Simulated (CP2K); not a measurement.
Consider 3-chloropyridine at its PBE geometry (Å).

```xyz
11

Cl    2.9383    0.2761    0.2210
C     1.2187    0.0306    0.0893
C     0.3497    1.1208    0.0472
C    -1.0167    0.8577   -0.0566
C    -1.4468   -0.4701   -0.1139
N    -0.6100   -1.5218   -0.0751
C     0.7039   -1.2696    0.0246
H     0.7333    2.1386    0.0950
H    -1.7377    1.6742   -0.0919
H    -2.5098   -0.7078   -0.1942
H     1.3771   -2.1289    0.0546
```

Method: CP2K XAS_TDP, all-electron GAPW, PBEh(45%), aug-pc-1, TDA, GW2X-corrected core level, ZORA, spin–orbit coupling.

Question: Predict the bright core excitations at the Cl L₂,₃ edge.

Leading lines: Cl1 203.00 eV. The leading line of an atom is its first one with 35 % of the strongest within 2.5 eV of its lowest line over the strength cut. Core ionisation energies at this level: Cl1 207.18/207.33/208.76 eV; the 2p½ level lies 1.50 eV above the 2p3/2 pair.

The first six lines of each atom with a strength over 0.0003:

```
             atom  energy (eV)  states  strength, one atom  above the computed threshold
Cl1 (bonded to C)       203.00       2              0.0069                              
                        204.36       2              0.0004                              
                        204.51       2              0.0050                              
                        205.41       2              0.0008                              
                        205.49       2              0.0007                              
                        205.53       1              0.0016
```

Lines are vertical, at one geometry, with no vibrational structure. GW2X ionisation energies and lines can be off by 1 to 2 eV either way, and a good line position may hide errors that cancel. Rydberg lines, and the discretised continuum above threshold, depend on the basis and the box.

Cost of the run (CP2K, core-level spectrum, PBEh(45%), all-electron, C5H4ClN, 11 atoms, basis aug-pc-1): 34 s of wall time on 2 threads of Arm Neoverse V1, shared host.

[Banner, clock and machine lines of the logs are left out without a mark of their own.]

[Logs are printed without paths, hosts, clocks, repeated set-up lines and the standing remarks that a program may print on its own settings, such as how far it seeks lower states.]

[Hosts, paths, dates, database ids (printed as entryN), source tags and the programs' standing remarks are cut or masked in the printed files.]
